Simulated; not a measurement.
# The Cr2NF2 MXene bilayer (AA) between two gates, part 2 of 3

How do the bands of the Cr2NF2 MXene bilayer (AA) follow a displacement field between two gates?

Plane-wave DFT, PBE-D3(BJ), built-in PAW.

So far. Step 2 (Relaxation): The lattice constant a goes from 2.764 to 2.990 Å.

In doubt: warnings of the run leave room for a lower electronic state, so energies may not be the lowest and differences between runs may mislead.

### Step 3. Gated layer, displacement field 0

The slab is cut off from its images along the normal. Two sheets of opposite charge stand for the gates, so the stack stays neutral in a displacement field; barriers ahead of the sheets keep electrons from leaking to them. The uncharged case sets the zero.

The input, input.yaml:

```yaml
crystal:
  lattice:
    - [2.9901280943, 0.0, 0.0]
    - [-1.4950640471, 2.5895268902, 0.0]
    - [0.0, 0.0, 52.2471739987]
  atoms:
    - { symbol: F, position: [0.3333333333, 0.6666666667, 0.3885377609], spin: 0.06 }
    - { symbol: Cr, position: [0.6666666667, 0.3333333333, 0.411136892], spin: 2.51 }
    - { symbol: "N", position: [0.0, 0.0, 0.4327240917], spin: -0.07 }
    - { symbol: Cr, position: [0.3333333333, 0.6666666667, 0.4543107517], spin: 2.51 }
    - { symbol: F, position: [0.6666666667, 0.3333333333, 0.476771427], spin: 0.06 }
    - { symbol: F, position: [0.3333333333, 0.6666666667, 0.523228573], spin: 0.06 }
    - { symbol: Cr, position: [0.6666666667, 0.3333333333, 0.5456892483], spin: 2.51 }
    - { symbol: "N", position: [0.0, 0.0, 0.5672759083], spin: -0.07 }
    - { symbol: Cr, position: [0.3333333333, 0.6666666667, 0.588863108], spin: 2.51 }
    - { symbol: F, position: [0.6666666667, 0.3333333333, 0.6114622391], spin: 0.06 }
  periodic: [true, true, false]
  symmetry: { detect: true }
magnetization:
  spin_polarized: true
kpoints:
  mp_grid: { grid: [30, 30, 1] }
  band_path:
    path: [[0, 0, 0], [0.5, 0, 0], [0.33333333, 0.33333333, 0], [0, 0, 0]]
    npoints: 16
hamiltonian:
  xc: pbe
  dispersion: d3bj
scf:
  occupations: { method: fermi_dirac, width: 0.02585 }
  convergence: { dr2_threshold: 1.0e-10 }
output:
  forces: true
  eigenvalues: true
  dos: { projected: true, e_range: [-3, 3], de: 0.01 }
  write_potential: true
  write_density: true
  volumetric_format: npy
  elf: true
external_charges:
  - { charge: 0, barrier: 10, axis: 3, height: 35.447, sigma: 0.25 }
  - { charge: 0, barrier: 10, axis: 3, height: 16.8, sigma: 0.25 }
```

On the command line:

```bash
dft run input.yaml --threads 4 --pin off --max-ram 12288MiB --backend cpu --events-out ev --progress --plain --runs-dir out
```

Numbers of over 12 decimals in the logs are rounded to 6 here.

Output:

```text
[...]
Crystal: 10 atoms, lattice volume = 404.551 Å³
Basis set: ecut = 420 eV, 7699 PW (Γ), exchange–correlation on 40×40×720 points (8 copies of the dense FFT grid, shifted against one another)
Bands: 63, of which v1, the nominal top of the filled ones, is band 47 counted from 1 (46 counted from 0)
Symmetry: 6 space group operations
k-points: 91 of 900 (time reversal used)
[...]
Starting moments: Σ|m| = 10.42 μB on 10 of 10 sites
[...]
SCF iter   1: F=—  HF=-17505.373164 eV  |F-HF|=—  |Δ(HF+E_count)|=         —  Δρ=3.74e-2 (↑3.74e-2 ↓3.34e-2)  dr2=2.17e1  dr2_m=1.52e-1  M=8.632 μB ∫|m|=8.824 μB  β_m=0.30  ethr=3.10e-3  ⟨swp⟩=18.1  Hψ=84560  notcnv=0
[...]
SCF iter  14: F=-17516.907375 eV  HF=-17516.907375 eV  |F-HF|=0.00e0  |Δ(HF+E_count)|=  6.62e-10  Δρ=2.90e-8 (↑2.06e-8 ↓2.90e-8)  dr2=5.83e-12  dr2_m=1.02e-12  M=12.076 μB ∫|m|=12.420 μB  ethr=1.00e-12  ⟨swp⟩=26.9  Hψ=106070  notcnv=0
SCF 1 converged in 14 iterations: F = -17516.907375 eV  dr2 = 5.83e-12
[...]
WARN: an SCF from ferrimagnetic starting moments (0.06, 2.92, -0.07, -2.92, 0.06, 0.06, -2.92, -0.07, 2.92, 0.06 Bohr magnetons, atom by atom) was not made, by what the run has read of turns of its moments that order reads lower: the deck asks for what bars it, or types moments that do (magnetization.spin_polarized, in the input reference, names some of the keys), or the run goes by scf.lower_state_search: light, the default, which as a rule tries one only behind a close that has lost an order of both signs, or on which an open d or half-filled 4f shell of a PAW file has lost a moment that was set nearer to Hund's than to what is left; [rest of the remark cut]
[...]
NSCF: frozen V_eff on 49 k-points
SCF converged after 14 iterations
Magnetization: 12.0758 μB (53.0379 up, 40.9621 down)
Absolute magnetization: 12.4202 μB (∫|ρ↑−ρ↓|, with the PAW one-centre terms)
[...]
Per-site moments (μB) at R_I (Å): [(0.059426, 0.862750), (2.519199, 0.850629), (-0.072753, 0.850622), (2.518871, 0.850622), (0.059470, 0.861069), (0.059470, 0.861069), (2.518871, 0.850622), (-0.072753, 0.850622), (2.519199, 0.850629), (0.059426, 0.862750)]
Free energy (F): -17516.907375 eV
[...]
Internal energy: -17516.898095 eV  (E = F + TS)
E sigma→0 (E₀):  -17516.902735 eV
Entropy (-TS):   -0.009280 eV (-0.928 meV/atom)
Fermi energy:    -5.183784 eV
[...]
--- Forces (eV/Å), atoms and charges each counted from 1 ---
  atom   1  F     -0.00000000     0.00000000     0.00003965
  atom   2  Cr     0.00000000    -0.00000000    -0.01365874
  atom   3  N     -0.00000000     0.00000000     0.00028288
  atom   4  Cr    -0.00000000     0.00000000     0.01320905
  atom   5  F      0.00000000    -0.00000000    -0.00023465
  atom   6  F     -0.00000000     0.00000000     0.00023457
  atom   7  Cr     0.00000000    -0.00000000    -0.01320881
  atom   8  N      0.00000000    -0.00000000    -0.00028288
  atom   9  Cr    -0.00000000     0.00000000     0.01365837
  atom  10  F      0.00000000    -0.00000000    -0.00003964
  external charge   1     0.00000000     0.00000000     0.00029844
  external charge   2     0.00000000     0.00000000    -0.00029826
  max |Σ_I F_I| component, the external charges' with the atoms': 2.20e-8 eV/Å
--- Band table (eV; the first three rows and the last of 182) ---
  k-point 0 ↑: bands = [... 43 lower, -7.4432, -7.0662, -7.0617, -6.2954, -6.2954, -6.2953, -6.2953, -5.5668, ... 12 higher]
  k-point 1 ↑: bands = [... 43 lower, -7.4233, -7.0547, -7.0515, -6.2938, -6.2932, -6.2872, -6.2866, -5.5957, ... 12 higher]
  k-point 2 ↑: bands = [... 43 lower, -7.3671, -7.0153, -7.0131, -6.2886, -6.2874, -6.2628, -6.2615, -5.6282, ... 12 higher]
  k-point 90 ↓: bands = [... 43 lower, -3.9374, -3.9023, -3.9023, -2.9012, -2.9012, -2.8658, -2.8636, -2.8636, ... 12 higher]
```

Wall time 6.3 min (4 threads of Arm Neoverse V1, shared host); peak memory 3 GiB; 25 min of CPU time.

Reading the cycles: dr2 is the Hartree energy of the density residual (eV), the measure of convergence; HF is the Harris–Foulkes estimate of the energy, which meets the free energy F at convergence.

Numbers from this step:

| Property | Result |
| --- | --- |
| energy at zero smearing | -17516.9027 eV |
| total moment | 12.08 μB |
| potential beyond the upper barrier and gate, less the barrier, from the Fermi level | 5.184 eV |

Running mean over a fixed 2.8 Å (it still follows the layers) of the planar mean; beyond a gate it holds the 10 eV model barrier. The electron's electrostatic potential energy less the Fermi level by z:

z (Å), electron's electrostatic potential energy less the Fermi level (eV) and a bar from the least value:
```
        4       15.2 ##############################
        6       15.2 ##############################
        8       15.2 ##############################
       10       15.2 ##############################
       12       15.2 ##############################
       14       15.2 ##############################
       16       13.1 ############################
       18        5.9 ###################
       20       -2.3 ##########
       22      -10.5 
       24       -9.0 ##
       26        0.0 ############
       28       -8.0 ###
       30      -10.9 
       32       -3.9 ########
       34        5.3 ###################
       36       12.2 ###########################
       38       15.2 ##############################
       40       15.2 ##############################
       42       15.2 ##############################
       44       15.2 ##############################
       46       15.2 ##############################
       48       15.2 ##############################
```

The density of states has structure finer than the step of the table below, so its rows give means over 0.2 eV, whole bins alone (the curve runs from -3 to 1.99 eV). Peaks (eV: height): total -1.05: 19.7, -0.67: 42.2, -0.55: 24.7, 1.95: 30.8; up -1.05: 19.7, -0.67: 41.1, -0.55: 23.7, 0.14: 5.30; down 1.83: 13.6, 1.95: 26.8.

Table of density of states by energy, zero at the Fermi level; means over each step; values in states/eV a cell:

```tsv
energy (eV)	total	up	down
-2.8	1.39	1.39	0
-2.6	1.65	1.65	0
-2.4	2.12	2.12	0
-2.2	2.80	2.80	0
-2.0	2.10	2.10	0
-1.8	2.40	2.40	0
-1.6	2.37	2.37	0
-1.4	2.88	2.88	0
-1.2	5.57	5.57	0
-1.0	9.43	9.43	0
-0.8	6.98	6.32	0.661
-0.6	18.8	17.7	1.04
-0.4	3.89	2.75	1.14
-0.2	4.18	2.93	1.25
0.0	4.25	2.86	1.39
0.2	4.74	3.00	1.74
0.4	3.00	1.49	1.51
0.6	2.75	1.11	1.64
0.8	3.08	0.867	2.21
1.0	5.66	3.39	2.26
1.2	5.39	3.33	2.05
1.4	4.92	2.93	1.99
1.6	8.76	3.25	5.51
1.8	11.2	2.77	8.41
```

Projected DOS per atom over height of the atomic layer and energy from the Fermi level. Layers: F Cr N Cr F F Cr N Cr F from below.

Values in states/eV, 22 rows by 10 columns, each cell a mean:
```
0.19 3.27 0.48 3.27 0.19 0.19 3.27 0.48 3.27 0.19
0.15 1.87 0.44 1.88 0.15 0.15 1.88 0.44 1.87 0.15
0.08 1.06 0.38 1.07 0.09 0.09 1.07 0.38 1.06 0.08
0.09 1.08 0.37 1.05 0.08 0.08 1.05 0.37 1.08 0.09
0.08 1.01 0.27 1.01 0.08 0.08 1.01 0.27 1.01 0.08
0.04 0.72 0.10 0.72 0.04 0.04 0.72 0.10 0.72 0.04
0.04 0.54 0.10 0.54 0.04 0.04 0.54 0.10 0.54 0.04
0.07 0.82 0.11 0.82 0.07 0.07 0.82 0.11 0.82 0.07
0.10 1.03 0.08 1.03 0.10 0.10 1.03 0.08 1.03 0.10
0.09 0.90 0.05 0.90 0.09 0.09 0.90 0.05 0.90 0.09
0.08 0.85 0.15 0.84 0.08 0.08 0.84 0.15 0.85 0.08
0.24 4.07 0.43 4.02 0.24 0.24 4.02 0.43 4.07 0.24
0.06 1.14 0.13 1.14 0.06 0.06 1.14 0.13 1.14 0.06
0.07 2.40 0.12 2.42 0.07 0.07 2.42 0.12 2.40 0.07
0.04 0.73 0.06 0.74 0.04 0.04 0.74 0.06 0.73 0.04
0.04 0.57 0.06 0.58 0.04 0.04 0.58 0.06 0.57 0.04
0.05 0.51 0.05 0.52 0.05 0.05 0.52 0.05 0.51 0.05
0.04 0.46 0.04 0.47 0.04 0.04 0.47 0.04 0.46 0.04
0.05 0.61 0.04 0.62 0.05 0.05 0.62 0.04 0.61 0.05
0.04 0.43 0.03 0.44 0.04 0.04 0.44 0.03 0.43 0.04
0.04 0.33 0.03 0.34 0.04 0.04 0.34 0.03 0.33 0.04
0.04 0.28 0.02 0.28 0.04 0.04 0.28 0.02 0.28 0.04
```
Columns: height of the atomic layer (Å) from 20.3 to 31.9 (not evenly spaced); rows upwards: energy from the Fermi level (eV) from -2.98 to 1.97.

Projected DOS per atom, spin up over height of the atomic layer and energy from the Fermi level. Layers: F Cr N Cr F F Cr N Cr F from below.

Values in states/eV, 22 rows by 10 columns, each cell a mean:
```
0.05 0.43 0.39 0.44 0.05 0.05 0.44 0.39 0.43 0.05
0.06 0.52 0.42 0.53 0.06 0.06 0.53 0.42 0.52 0.06
0.05 0.50 0.35 0.51 0.05 0.05 0.51 0.35 0.50 0.05
0.06 0.61 0.35 0.58 0.06 0.06 0.58 0.35 0.61 0.06
0.06 0.51 0.25 0.51 0.06 0.06 0.51 0.25 0.51 0.06
0.02 0.17 0.08 0.17 0.02 0.02 0.17 0.08 0.17 0.02
0.02 0.24 0.09 0.23 0.02 0.02 0.23 0.09 0.24 0.02
0.04 0.40 0.09 0.40 0.04 0.04 0.40 0.09 0.40 0.04
0.08 0.70 0.07 0.70 0.08 0.08 0.70 0.07 0.70 0.08
0.07 0.61 0.04 0.61 0.07 0.07 0.61 0.04 0.61 0.07
0.06 0.59 0.14 0.58 0.06 0.06 0.58 0.14 0.59 0.06
0.23 3.83 0.43 3.79 0.22 0.22 3.79 0.43 3.83 0.23
0.05 1.04 0.13 1.04 0.05 0.05 1.04 0.13 1.04 0.05
0.07 2.40 0.12 2.42 0.07 0.07 2.42 0.12 2.40 0.07
0.04 0.73 0.06 0.74 0.04 0.04 0.74 0.06 0.73 0.04
0.04 0.57 0.06 0.58 0.04 0.04 0.58 0.06 0.57 0.04
0.05 0.51 0.05 0.52 0.05 0.05 0.52 0.05 0.51 0.05
0.04 0.46 0.04 0.47 0.04 0.04 0.47 0.04 0.46 0.04
0.05 0.61 0.04 0.62 0.05 0.05 0.62 0.04 0.61 0.05
0.04 0.43 0.03 0.44 0.04 0.04 0.44 0.03 0.43 0.04
0.04 0.33 0.03 0.34 0.04 0.04 0.34 0.03 0.33 0.04
0.04 0.28 0.02 0.28 0.04 0.04 0.28 0.02 0.28 0.04
```
Columns: height of the atomic layer (Å) from 20.3 to 31.9 (not evenly spaced); rows upwards: energy from the Fermi level (eV) from -2.98 to 1.97.

Projected DOS per atom, spin down over height of the atomic layer and energy from the Fermi level. Layers: F Cr N Cr F F Cr N Cr F from below.

Values in states/eV, 22 rows by 10 columns, each cell a mean:
```
0.14 2.84 0.09 2.83 0.14 0.14 2.83 0.09 2.84 0.14
0.09 1.35 0.03 1.35 0.09 0.09 1.35 0.03 1.35 0.09
0.03 0.56 0.02 0.57 0.03 0.03 0.57 0.02 0.56 0.03
0.02 0.47 0.02 0.47 0.02 0.02 0.47 0.02 0.47 0.02
0.03 0.50 0.02 0.50 0.03 0.03 0.50 0.02 0.50 0.03
0.02 0.55 0.02 0.55 0.02 0.02 0.55 0.02 0.55 0.02
0.01 0.30 0.01 0.30 0.01 0.01 0.30 0.01 0.30 0.01
0.03 0.41 0.02 0.42 0.03 0.03 0.42 0.02 0.41 0.03
0.02 0.33 0.02 0.33 0.02 0.02 0.33 0.02 0.33 0.02
0.02 0.29 0.01 0.29 0.02 0.02 0.29 0.01 0.29 0.02
0.02 0.26 0.01 0.26 0.02 0.02 0.26 0.01 0.26 0.02
0.02 0.24 0.00 0.24 0.02 0.02 0.24 0.00 0.24 0.02
0.01 0.10 0.00 0.10 0.01 0.01 0.10 0.00 0.10 0.01
0.00 0.00 0.00 0.00 0.00 0.00 0.00 0.00 0.00 0.00
0.00 0.00 0.00 0.00 0.00 0.00 0.00 0.00 0.00 0.00
0.00 0.00 0.00 0.00 0.00 0.00 0.00 0.00 0.00 0.00
0.00 0.00 0.00 0.00 0.00 0.00 0.00 0.00 0.00 0.00
0.00 0.00 0.00 0.00 0.00 0.00 0.00 0.00 0.00 0.00
0.00 0.00 0.00 0.00 0.00 0.00 0.00 0.00 0.00 0.00
0.00 0.00 0.00 0.00 0.00 0.00 0.00 0.00 0.00 0.00
0.00 0.00 0.00 0.00 0.00 0.00 0.00 0.00 0.00 0.00
0.00 0.00 0.00 0.00 0.00 0.00 0.00 0.00 0.00 0.00
```
Columns: height of the atomic layer (Å) from 20.3 to 31.9 (not evenly spaced); rows upwards: energy from the Fermi level (eV) from -2.98 to 1.97.

Deep bands are left out, so band numbers here count from the lowest band kept and differ from the log's. The electronic bands at the labelled points (eV, zero at the Fermi level; # counts the bands kept):

```tsv
point	up #29	up #30	up #31	up #32	down #19	down #20	down #21	down #22
Γ	-0.36	-0.36	-0.36	-0.36	0.64	0.64	0.65	0.65
halfway	-0.15	-0.14	0.53	0.63	-0.18	-0.16	1.37	1.39
M	0.13	0.14	0.92	0.96	-0.86	-0.82	1.81	1.82
halfway	0.38	0.38	1.01	1.03	-0.12	-0.08	1.76	1.77
K	1.00	1.00	1.01	1.01	1.13	1.13	1.25	1.25
halfway	-0.21	-0.15	0.87	0.93	0.32	0.34	0.56	0.57
Γ	-0.36	-0.36	-0.36	-0.36	0.64	0.64	0.65	0.65
```

Spin density in the ca plane at fractional y = 0.333, with atoms of Cr and F within 0.2 Å of it.

Ten even steps from '0' (0.0 e/Å³) to '9' (3.8 e/Å³), each cell a mean:
```
01100000000000000000110000000000000000000000
26410000000000000001462000000000000000000000
49720000000000000002793000000000000000000000
24310000000000000001341000000000000000000000
01000000000000000000010000000000000000000000
00000000000000000000000000000000000000000000
00000000000000000000000000000000000000000000
00000000000000000000000000000000000000000000
```
Columns run along c (16.0 Å, from fractional 0.40 to 0.71 of the cell), rows up along a (3.0 Å). Atoms in or near the plane, at fractional coordinates: Cr at (0.41, 0.67), F at (0.48, 0.67), Cr at (0.55, 0.67), F at (0.61, 0.67).

ELF in the ca plane at fractional y = 0.333, with atoms of Cr and F within 0.2 Å of it. It is the smooth field of the valence electrons, not physical close to the nuclei.

Ten even steps from '0' (0.00) to '9' (0.93), each cell a mean:
```
24312311137873001111442232102687631000000000
79841111278786100015896211115878852000000000
89962111376687200027998311016757852000000000
68741111268886100014785211115888841000000000
23323321126763001211332232111576520000000000
11146521111210014541113563111111100000000000
11257621210000015652114674122000000000000000
11135521111220013531012553111122100000000000
```
Columns run along c (16.0 Å, from fractional 0.40 to 0.71 of the cell), rows up along a (3.0 Å). Atoms in or near the plane, at fractional coordinates: Cr at (0.41, 0.67), F at (0.48, 0.67), Cr at (0.55, 0.67), F at (0.61, 0.67).

Valence density in the ca plane at fractional y = 0.333, with atoms of Cr and F within 0.2 Å of it. It is the smooth field of the valence electrons, not physical close to the nuclei.

Values in e/Å³, 5 rows by 16 columns, each cell a mean:
```
 0  0  0  0  0  0  0  3  1  0  1  1  0  0  3  1
 0  0  0  0  0  0  0 14  2  0  4  6  0  0 13  3
 0  0  0  0  0  0  0  3  1  0  1  1  0  0  3  1
 0  0  0  0  0  0  0  0  0  1  0  0  0  0  0  0
 0  0  0  0  0  0  0  0  0  1  0  0  0  0  0  0
```
Columns run along c (16.0 Å, from fractional 0.27 to 0.58 of the cell), rows up along a (3.0 Å). Atoms in or near the plane, at fractional coordinates: Cr at (0.41, 0.67), F at (0.48, 0.67), Cr at (0.55, 0.67).

There is no gap.

### Step 4. Gated layer, displacement field 0.543 V/nm

Changes to input.yaml since step 3:

```diff
@@ -34,3 +34,2 @@
   eigenvalues: true
-  dos: { projected: true, e_range: [-3, 3], de: 0.01 }
   write_potential: true
@@ -38,5 +37,6 @@
   volumetric_format: npy
-  elf: true
 external_charges:
   - { charge: 0, barrier: 10, axis: 3, height: 35.447, sigma: 0.25 }
+  - { charge: -0.002323, axis: 3, height: 36.947, sigma: 0.5 }
   - { charge: 0, barrier: 10, axis: 3, height: 16.8, sigma: 0.25 }
+  - { charge: 0.002323, axis: 3, height: 15.3, sigma: 0.5 }
```

Output:

```text
[...]
Crystal: 10 atoms, lattice volume = 404.551 Å³
Basis set: ecut = 420 eV, 7699 PW (Γ), exchange–correlation on 40×40×720 points (8 copies of the dense FFT grid, shifted against one another)
Bands: 63, of which v1, the nominal top of the filled ones, is band 47 counted from 1 (46 counted from 0)
Symmetry: 6 space group operations
k-points: 91 of 900 (time reversal used)
[...]
Starting moments: Σ|m| = 10.42 μB on 10 of 10 sites
[...]
SCF iter   1: F=—  HF=-17505.375450 eV  |F-HF|=—  |Δ(HF+E_count)|=         —  Δρ=3.74e-2 (↑3.74e-2 ↓3.34e-2)  dr2=2.17e1  dr2_m=1.52e-1  M=8.632 μB ∫|m|=8.826 μB  β_m=0.30  ethr=3.10e-3  ⟨swp⟩=18.4  Hψ=83564  notcnv=0
[...]
SCF iter  14: F=-17516.906803 eV  HF=-17516.906803 eV  |F-HF|=1.16e-10  |Δ(HF+E_count)|=  4.22e-10  Δρ=2.82e-8 (↑2.82e-8 ↓1.62e-8)  dr2=8.90e-12  dr2_m=1.09e-12  M=12.076 μB ∫|m|=12.420 μB  ethr=1.00e-12  ⟨swp⟩=27.3  Hψ=105911  notcnv=0
SCF 1 converged in 14 iterations: F = -17516.906803 eV  dr2 = 8.90e-12
[...]
SCF converged after 14 iterations
Magnetization: 12.0758 μB (53.0379 up, 40.9621 down)
Absolute magnetization: 12.4202 μB (∫|ρ↑−ρ↓|, with the PAW one-centre terms)
[...]
Per-site moments (μB) at R_I (Å): [(0.059434, 0.862750), (2.519637, 0.850629), (-0.072867, 0.850622), (2.519258, 0.850622), (0.059501, 0.861069), (0.059439, 0.861069), (2.518483, 0.850622), (-0.072639, 0.850622), (2.518760, 0.850629), (0.059417, 0.862750)]
Free energy (F): -17516.906803 eV
[...]
Internal energy: -17516.897523 eV  (E = F + TS)
E sigma→0 (E₀):  -17516.902163 eV
Entropy (-TS):   -0.009280 eV (-0.928 meV/atom)
Fermi energy:    -5.183854 eV
[...]
--- Forces (eV/Å), atoms and charges each counted from 1 ---
  atom   1  F     -0.00000000     0.00000000    -0.01761292
  atom   2  Cr     0.00000000    -0.00000000     0.00648919
  atom   3  N     -0.00000000    -0.00000000    -0.00163545
  atom   4  Cr    -0.00000000     0.00000000     0.01193249
  atom   5  F      0.00000000    -0.00000000     0.00041480
  atom   6  F     -0.00000000     0.00000000     0.00088700
  atom   7  Cr     0.00000000     0.00000000    -0.01448552
  atom   8  N     -0.00000000    -0.00000000    -0.00222041
  atom   9  Cr    -0.00000000     0.00000000     0.03386585
  atom  10  F      0.00000000    -0.00000000    -0.01760956
  external charge   1     0.00000000     0.00000000     0.00028606
  external charge   2     0.00000000     0.00000000    -0.00006324
  external charge   3     0.00000000     0.00000000    -0.00031132
  external charge   4     0.00000000     0.00000000     0.00006288
  max |Σ_I F_I| component, the external charges' with the atoms': 1.45e-7 eV/Å
--- Band table (eV; the first three rows and the last of 182) ---
  k-point 0 ↑: bands = [... 43 lower, -7.4433, -7.0664, -7.0616, -6.2956, -6.2956, -6.2953, -6.2953, -5.5672, ... 12 higher]
  k-point 1 ↑: bands = [... 43 lower, -7.4233, -7.0550, -7.0513, -6.2939, -6.2932, -6.2873, -6.2866, -5.5959, ... 12 higher]
  k-point 2 ↑: bands = [... 43 lower, -7.3672, -7.0157, -7.0129, -6.2887, -6.2874, -6.2629, -6.2615, -5.6284, ... 12 higher]
  k-point 90 ↓: bands = [... 43 lower, -3.9372, -3.9025, -3.9021, -2.9014, -2.9011, -2.8660, -2.8638, -2.8634, ... 12 higher]
```

It took 6.3 min on 4 threads; peak memory 3 GiB; 25 min of CPU time.

This step gave:

- energy at zero smearing: -17516.9022 eV
- potential beyond the upper barrier and gate, less the barrier, from the Fermi level: 5.445 eV

Deep bands are left out, so band numbers here count from the lowest band kept and differ from the log's. The electronic bands at the labelled points (eV, zero at the Fermi level; # counts the bands kept):

```tsv
point	up #29	up #30	up #31	up #32	down #19	down #20	down #21	down #22
Γ	-0.36	-0.36	-0.36	-0.36	0.64	0.64	0.65	0.65
halfway	-0.15	-0.14	0.53	0.63	-0.18	-0.16	1.37	1.39
M	0.13	0.14	0.92	0.96	-0.86	-0.82	1.81	1.82
halfway	0.38	0.38	1.01	1.03	-0.12	-0.08	1.76	1.77
K	1.00	1.00	1.01	1.01	1.13	1.13	1.25	1.25
halfway	-0.21	-0.15	0.87	0.93	0.32	0.34	0.56	0.58
Γ	-0.36	-0.36	-0.36	-0.36	0.64	0.64	0.65	0.65
```

There is no gap.

Of the bands kept, 6 cross the Fermi level on this path, both spins counted.

(Continued in part 3 of 3.)

[Logs are printed without paths, hosts, clocks, repeated set-up lines and the standing remarks that a program may print on its own settings, such as how far it seeks lower states.]

[Hosts, paths, dates, database ids (printed as entryN), source tags and the programs' standing remarks are cut or masked in the printed files.]

[Maps of the electrostatic potential energy from the program leave out the sawtooth potential of an applied field or a dipole correction, so their vacuum need not be flat; planar profiles and work functions include it.]
